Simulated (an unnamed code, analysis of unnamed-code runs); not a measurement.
# Rb2HgF4(001): segregation of V_Rb

How does the energy of V_Rb change with depth under the (001) face of Rb2HgF4? Model: a cell of 56 host atoms with 1 Rb taken out, a symmetric slab with vacuum.

Main program and level: unnamed code; plane-wave PAW DFT, PBEsol; a slab with vacuum, neutral defects.

### 1. Starting point

The cell holds 55 atoms: 15 Rb, 8 Hg and 32 F. Cell: a = 9.166 Å, b = 9.166 Å, c = 24.000 Å, α = 90.0°, β = 90.0°, γ = 90.0°. It derives from Rb2HgF4 (space group I4/mmm), repeated 2×2×1. Vacuum lies along c. Nearest the centre at fractional (0.736, 0.720, 0.722): F35 at 2.74 Å, F50 at 2.74 Å, F7 at 2.79 Å, F37 at 2.87 Å, F24 at 2.96 Å, Hg5 at 3.54 Å, F51 at 3.57 Å, Hg33 at 3.70 Å.

Coordinates:

```xyz
55
Lattice="9.1664 0.0000 0.0000 0.0000 9.1664 0.0000 0.0000 0.0000 24.0000" Properties=species:S:1:pos:R:3
Rb    4.3051    4.5102    6.6932
Rb    2.1513    1.9972   17.3413
Rb    2.4349    2.5293   13.4248
Rb    4.8162    4.6865   10.5854
Hg    4.5630    4.5926   15.3966
Hg    2.3039    2.2937    8.6089
F     5.0104    4.4333   17.5422
F     2.1558    2.7610    6.4700
F     2.2854    4.2489   15.7806
F     4.8825    2.2981   15.0311
F     2.5115    1.8847   10.7777
F     4.1534    4.7905   13.2274
F     4.6011    1.9745    8.2494
F     2.5883    4.5912    8.9863
Rb    4.4300    8.8958    6.6772
Rb    2.0079    6.7097   17.3396
Rb    2.5221    7.0399   13.4204
Rb    4.7390    9.3920   10.5823
Hg    4.5803    9.1698   15.4062
Hg    2.2591    6.8851    8.6191
F     4.4131    9.6352   17.5448
F     2.6933    6.7193    6.4713
F     2.2849    9.4792   15.0309
F     4.2539    6.8879   15.7687
F     1.8450    7.0863   10.7834
F     4.7812    8.7713   13.2335
F     4.5573    7.1701    8.9688
F     1.9542    9.1816    8.2326
Rb    9.0580    4.2865    6.6763
Rb    6.5834    2.1984   17.3309
Rb    7.1077    2.4041   13.4333
Rb    9.2887    4.8264   10.5906
Hg    9.1573    4.5597   15.3961
Hg    6.8865    2.2759    8.6046
F     8.9698    5.0054   17.5395
F     7.3616    2.0878    6.4701
F     6.8602    4.8793   15.0366
F     8.8432    2.2779   15.7824
F     6.4888    2.4624   10.7803
F     9.3448    4.1454   13.2286
F     9.1756    2.6103    8.9875
F     6.5646    4.5698    8.2420
Rb    8.8747    8.9846    6.6638
Rb    7.0056    7.1046   13.4293
Rb    9.4021    9.3441   10.5890
Hg    9.1612    9.1497   15.4064
Hg    6.8552    6.8550    8.6158
F     9.6234    8.9559   17.5434
F     6.6494    7.2996    6.4729
F     6.8756    8.8522   15.7701
F     9.4719    6.8523   15.0343
F     7.0325    6.4480   10.7871
F     8.7592    9.3392   13.2348
F     9.1475    6.5419    8.2294
F     7.1901    9.1440    8.9763
```

The cell's shortest repeat is 9.2 Å.

### 2. The clean slab

The slab is cut stoichiometric, symmetric and without a dipole, at the in-plane lattice of the database's bulk structure, and all its atoms relax. Miller indices refer to pymatgen's conventional standard cell, whose axes can be ordered otherwise than in the space-group symbol.

The input, slab/input.yaml:

```yaml
crystal:
  lattice:
    - [4.583199, 0.0, 0.0]
    - [0.0, 4.583199, 0.0]
    - [0.0, 0.0, 24.0]
  atoms:
    - { symbol: Rb, position: [1.0, 1.0, 0.2758076] }
    - { symbol: Rb, position: [0.5, 0.5, 0.7241924] }
    - { symbol: Rb, position: [0.5, 0.5, 0.5626032] }
    - { symbol: Rb, position: [1.0, 1.0, 0.4373968] }
    - { symbol: Hg, position: [1.0, 1.0, 0.6433978] }
    - { symbol: Hg, position: [0.5, 0.5, 0.3566022] }
    - { symbol: F, position: [1.0, 1.0, 0.7373758] }
    - { symbol: F, position: [0.5, 0.5, 0.2626242] }
    - { symbol: F, position: [0.5, 1.0, 0.6433978] }
    - { symbol: F, position: [1.0, 0.5, 0.6433978] }
    - { symbol: F, position: [0.5, 0.5, 0.4505803] }
    - { symbol: F, position: [1.0, 1.0, 0.5494197] }
    - { symbol: F, position: [1.0, 0.5, 0.3566022] }
    - { symbol: F, position: [0.5, 1.0, 0.3566022] }
basis:
  ecutwfc: 420
  xc_grid: 2
hamiltonian:
  xc: pbesol
kpoints:
  mp_grid: { grid: [4, 4, 1] }
scf:
  occupations: { method: fermi_dirac, width: 0.01 }
  max_iter: 80
relax:
  f_tol: 0.01
  max_steps: 100
  random_displacement: { amplitude: 0.03, seed: 2049 }
output:
  forces: true
  eigenvalues: true
```

On the command line:

```
> dft run input.yaml --threads 8 --pin off --max-ram 18841MiB --backend cpu --events-out ev --progress --plain --runs-dir out
```

Numbers of over 12 decimals in the logs are rounded to 6 here.

The program printed:

```text
[... repeated set-up lines and file paths are left out, and long positions are rounded to six places ...]
The last accepted step is kept in <dir> (removed where the run ends without a failure and the disk answers)
Engine: dft, x86_64-unknown-linux-gnu
Pseudopotentials: kind: paw
Pseudopotential: Rb, paw, valence charge 9, recommended cutoff 420 eV (normal), Rb.paw
Pseudopotential: Hg, paw, valence charge 20, recommended cutoff 420 eV (normal), Hg.paw
Pseudopotential: F, paw, valence charge 7, recommended cutoff 420 eV (normal), F.paw
Functional definition: PBEsol
  exchange = pbesol_x
  correlation = pbesol_c
Crystal: 14 atoms, lattice volume = 504.137 Å³
Basis set: ecut = 420 eV, 9897 PW (Γ), exchange–correlation on 64×64×324 points (8 copies of the dense FFT grid, shifted against one another)
Bands: 80, of which v1, the nominal top of the filled ones, is band 66 counted from 1 (65 counted from 0)
Symmetry: 1 space group operations
k-points: 10 of 16 (time reversal used)
Non-local potential: Rb, projectors of the file, l = 0: 3, l = 1: 2, l = 2: 2
Non-local potential: Hg, projectors of the file, l = 0: 3, l = 1: 2, l = 2: 2, l = 3: 1
Non-local potential: F, projectors of the file, l = 0: 2, l = 1: 2, l = 2: 1
PAW form: soft (Blöchl's): semilocal exchange-correlation on the pseudo side does not see the compensation charge
PAW frozen core: Rb, regenerated for the run's functional, and the local potential with it (the file was generated under x = pbe(κ = 0.804, μ = 0.219515), c = pbe(β = 0.066725))
PAW frozen core: Hg, regenerated for the run's functional, and the local potential with it (the file was generated under x = pbe(κ = 0.804, μ = 0.219515), c = pbe(β = 0.066725))
PAW frozen core: F, regenerated for the run's functional, and the local potential with it (the file was generated under x = pbe(κ = 0.804, μ = 0.219515), c = pbe(β = 0.066725))
PAW one-centre angular grid: Rb, 110 points (default); XC on 64 Gauss nodes
PAW one-centre angular grid: Hg, 590 points (default); XC on 64 Gauss nodes
PAW one-centre angular grid: F, 110 points (default); XC on 64 Gauss nodes
Initial density: superposition of atomic densities (neutral atoms: chi_scale 0, normalization atom), corrected by the library's trained network
Initial wavefunctions: pseudopotential atomic-orbital guess
Functional: x = pbesol(κ = 0.804, μ = 0.123457), c = pbesol(β = 0.046)
SCF iter   1: F=—  HF=-46615.069935 eV  |F-HF|=—  |Δ(HF+E_count)|=         —  Δρ=9.00e-3  dr2=2.79e-1  ethr=1.77e-3  ⟨swp⟩=7.1  Hψ=3235  notcnv=0  defer=16
[...]
SCF converged after 7 iterations
Free energy (F): -46615.077040 eV
Harris-Foulkes:  -46615.077040 eV  (|F-HF|=8.59e-9)
Internal energy: -46615.077040 eV  (E = F + TS)
E sigma→0 (E₀):  -46615.077040 eV
Fermi energy:    1.057827 eV
--- Per-component energies (eV) ---
  E_band       = -2113.364287
  E_kinetic    = 3621.947668
  E_local      = -81023.967419  (includes V_loc(G=0)·N_el)
  E_nonlocal   = 1449.769265
  E_hartree    = 38638.508040
  E_xc         = -1581.720192
  E_vxc        = -1876.582362  (∫ρ·V_xc dr)
  E_paw        = -31426.228424  (= ΣΔE_a)
  E_vpaw       = -1561.568099  (= ΣTr[D̂ρ^β])
  E_aug_tail   = 0.018039  (compensation charges beyond the density's cutoff)
  E_ewald      = 23705.104458
  E_core_change = 1.491527  (= ΣΔE_core)
  E_smearing   = -0.000000  (= −TS)
  E_closure    = -0.000000  (closes the sum)
  Σ components = -46615.077040   (vs F -46615.077040, Δ=0.00e0)
--- Forces (eV/Å), atoms counted from 1 ---
  atom   1  Rb     0.00078482    -0.00042009     0.00080961
  atom   2  Rb     0.00064081    -0.00041828    -0.00095449
  atom   3  Rb     0.00053205     0.00018716     0.00091413
  atom   4  Rb     0.00133929     0.00025831    -0.00088358
  atom   5  Hg    -0.00013695     0.00026249    -0.00127318
  atom   6  Hg    -0.00022312    -0.00012882     0.00102666
  atom   7  F     -0.00083021     0.00109012     0.00071214
  atom   8  F     -0.00076626     0.00041803    -0.00063211
  atom   9  F     -0.00010027     0.00035481     0.00073565
  atom  10  F      0.00106666    -0.00002152     0.00013438
  atom  11  F     -0.00196523    -0.00083533    -0.00049473
  atom  12  F     -0.00154102    -0.00063772     0.00045906
  atom  13  F     -0.00010793     0.00008520    -0.00029450
  atom  14  F      0.00130829    -0.00019649    -0.00026283
  max |Σ_I F_I| component: 3.79e-6 eV/Å
--- Band table (eV; the first three rows and the last of 10) ---
  k-point 0: bands = ["-112.0708", "-112.0707", "-60.5613", "-60.5613", [... 72 left out ...] "7.7249", "7.7908", "7.9525", "8.2529"]
  k-point 1: bands = ["-112.0708", "-112.0707", "-60.5614", "-60.5613", [... 72 left out ...] "7.5990", "7.8325", "8.0477", "8.3148"]
  [... further k-points left out ...]
--- Relaxed structure (9 steps of the walk, 8 accepted, 0 SCFs on fresh bases) ---
  F+E_penalty+E_count = -46615.07703953 eV   max|allowed force component| = 1.965e-3 eV/Å
  atoms:
    - { symbol: Rb, position: [0.952209, 1.000083, 0.280193] }
    - { symbol: Rb, position: [0.452603, 0.499103, 0.720373] }
    - { symbol: Rb, position: [0.472948, 0.497101, 0.561925] }
    - { symbol: Rb, position: [0.972074, 0.997972, 0.438633] }
    - { symbol: Hg, position: [1.000170, 0.998968, 0.642434] }
    - { symbol: Hg, position: [0.499833, 0.499886, 0.358131] }
    - { symbol: F, position: [1.079475, 0.998732, 0.733356] }
    - { symbol: F, position: [0.578793, 0.499896, 0.267198] }
    - { symbol: F, position: [0.503234, 0.996929, 0.638760] }
    - { symbol: F, position: [0.954351, 0.498989, 0.644931] }
    - { symbol: F, position: [0.532152, 0.503158, 0.450992] }
    - { symbol: F, position: [1.031612, 1.003007, 0.549568] }
    - { symbol: F, position: [1.002919, 0.498098, 0.361713] }
    - { symbol: F, position: [0.453886, 0.999907, 0.355705] }
```

Elapsed: 25 s, on 8 threads of Intel Xeon 6975P-C (Granite Rapids), shared host; peak memory 1.7 GiB; 3.1 min of CPU time.

Step by step:

```
step  energy less that of the first step (eV)  largest force component (eV/Å)
   1                                   0.0000                          0.4441
   2                                  -0.0421                          0.1468
   3                                  -0.0533                          0.0722
   4                                  -0.0567                          0.0663
   5                                  -0.0734                          0.0361
   6                                  -0.0473                          0.1239
   7                                  -0.0787                          0.0294
   8                                  -0.0793                          0.0130
   9                                  -0.0799                          0.0020
```

Relaxation step 6 was tried and not accepted.

The atoms that moved most (Å, from the sites as typed, ahead of the random displacement, the mean shift of all atoms taken out):

```
atom      dx      dy      dz  length
  F7   0.369  -0.003  -0.103   0.383
  F8   0.366   0.002   0.103   0.380
 Rb1  -0.215   0.003   0.099   0.236
 Rb2  -0.213  -0.001  -0.098   0.234
 F14  -0.207   0.002  -0.028   0.209
 F10  -0.205  -0.002   0.030   0.207
 F11   0.152   0.017   0.003   0.153
 F12   0.149   0.016  -0.003   0.150
```

The relaxed structure:

```
Rb Hg F
1.0
     4.58320    0.00000    0.00000
     0.00000    4.58320    0.00000
     0.00000    0.00000   24.00000
Rb Hg F
4 2 8
Direct
  0.95221 0.00008 0.28019
  0.45260 0.49910 0.72037
  0.47295 0.49710 0.56193
  0.97207 0.99797 0.43863
  0.00017 0.99897 0.64243
  0.49983 0.49989 0.35813
  0.07948 0.99873 0.73336
  0.57879 0.49990 0.26720
  0.50323 0.99693 0.63876
  0.95435 0.49899 0.64493
  0.53215 0.50316 0.45099
  0.03161 0.00301 0.54957
  0.00292 0.49810 0.36171
  0.45389 0.99991 0.35570
```

With the common shift taken out, atoms move by up to 0.38 Å from the bulk-cut sites, and by up to 0.12 Å along the normal.

On a dense mesh the slab's energy differs by under 1 meV an atom, so the sampling is kept; the layers are compared at one sampling, where most of this error should cancel, which was not tested.

### 3. Does the supercell reconstruct?

The clean supercell is relaxed from displaced atoms, since a reconstruction that only the larger cell allows would otherwise be counted to the defect.

The input, pristine.relax/input.yaml:

```yaml
crystal:
  lattice:
    - [9.166398, 0.0, 0.0]
    - [0.0, 9.166398, 0.0]
    - [0.0, 0.0, 24.0]
  atoms:
    - { symbol: Rb, position: [0.47610449, 0.50004152, 0.28019265] }
    - { symbol: Rb, position: [0.22630131, 0.24955156, 0.72037255] }
    - { symbol: Rb, position: [0.23647407, 0.24855029, 0.56192536] }
    - { symbol: Rb, position: [0.4860368, 0.49898586, 0.43863334] }
[... 46 atom lines left out ...]
    - { symbol: F, position: [0.75161715, 0.99846464, 0.63875993] }
    - { symbol: F, position: [0.97717571, 0.7494943, 0.64493121] }
    - { symbol: F, position: [0.76607596, 0.75157892, 0.45099208] }
    - { symbol: F, position: [1.01580592, 1.00150339, 0.54956753] }
    - { symbol: F, position: [1.00145952, 0.74904917, 0.36171281] }
    - { symbol: F, position: [0.72694275, 0.9999533, 0.35570485] }
basis:
  ecutwfc: 420
  xc_grid: 2
hamiltonian:
  xc: pbesol
kpoints:
  mp_grid: { grid: [2, 2, 1] }
scf:
  occupations: { method: fermi_dirac, width: 0.01 }
  max_iter: 80
output:
  forces: true
relax:
  f_tol: 0.015
  max_steps: 80
  random_displacement: { amplitude: 0.05, seed: 2058 }
```

The program printed:

```text
[...]
Crystal: 56 atoms, lattice volume = 2016.548 Å³
Basis set: ecut = 420 eV, 39525 PW (Γ), exchange–correlation on 128×128×324 points (8 copies of the dense FFT grid, shifted against one another)
Bands: 320, of which v1, the nominal top of the filled ones, is band 264 counted from 1 (263 counted from 0)
Symmetry: 1 space group operations
k-points: 4
[...]
SCF iter   1: F=—  HF=-186460.344878 eV  |F-HF|=—  |Δ(HF+E_count)|=         —  Δρ=9.10e-3  dr2=1.14e0  ethr=1.77e-3  ⟨swp⟩=6.0  Hψ=4847  notcnv=0  defer=126
[...]
SCF iter   7: F=-186460.050213 eV  HF=-186460.050215 eV  |F-HF|=2.32e-6  |Δ(HF+E_count)|=   1.32e-5  Δρ=1.66e-5  dr2=3.99e-6  ethr=1.07e-9  ⟨swp⟩=4.0  Hψ=3644  notcnv=0
SCF 1 converged in 7 iterations: F = -186460.050213 eV  dr2 = 3.99e-6
[...]
- { symbol: Rb, position: [0.483313, 0.971042, 0.278469] }
    - { symbol: Rb, position: [0.219083, 0.732550, 0.722733] }
    - { symbol: Rb, position: [0.275174, 0.768574, 0.559434] }
    - { symbol: Rb, position: [0.517029, 1.025178, 0.441180] }
    - { symbol: Hg, position: [0.499715, 1.000934, 0.642178] }
    - { symbol: Hg, position: [0.246483, 0.751686, 0.359379] }
[...]
- { symbol: Hg, position: [0.999032, 0.497997, 0.641754] }
    - { symbol: Hg, position: [0.751303, 0.248850, 0.358775] }
[...]
- { symbol: Rb, position: [0.968206, 0.980727, 0.277910] }
    - { symbol: Rb, position: [0.736353, 0.720445, 0.722345] }
    - { symbol: Rb, position: [0.764303, 0.775633, 0.559806] }
    - { symbol: Rb, position: [1.025746, 1.019952, 0.441459] }
    - { symbol: Hg, position: [0.999462, 0.998743, 0.642186] }
    - { symbol: Hg, position: [0.747896, 0.748400, 0.359242] }
[...]
- { symbol: F, position: [0.767230, 0.704001, 0.449715] }
    - { symbol: F, position: [0.955603, 1.019414, 0.551703] }
    - { symbol: F, position: [0.997973, 0.714243, 0.343142] }
    - { symbol: F, position: [0.784425, 0.998117, 0.374264] }
[key lines of the parts left out:]
SCF converged after 3 iterations
Free energy (F): -186460.933183 eV
Fermi energy:    1.011353 eV
```

It took 3.3 min on 8 threads; peak memory 9.7 GiB.

Atoms end at most 0.73 Å from the small cell's positions: the larger cell lets the slab distort, and the defects are built on the new structure.

(Part 1 of 3 ends here.)

[Logs are printed without paths, hosts, clocks, repeated set-up lines and the standing remarks that a program may print on its own settings, such as how far it seeks lower states.]

[Hosts, paths, dates, database ids (printed as entryN), source tags and the programs' standing remarks are cut or masked in the printed files.]

[Maps of the electrostatic potential energy from the unnamed code leave out the sawtooth potential of an applied field or a dipole correction, so their vacuum need not be flat.]
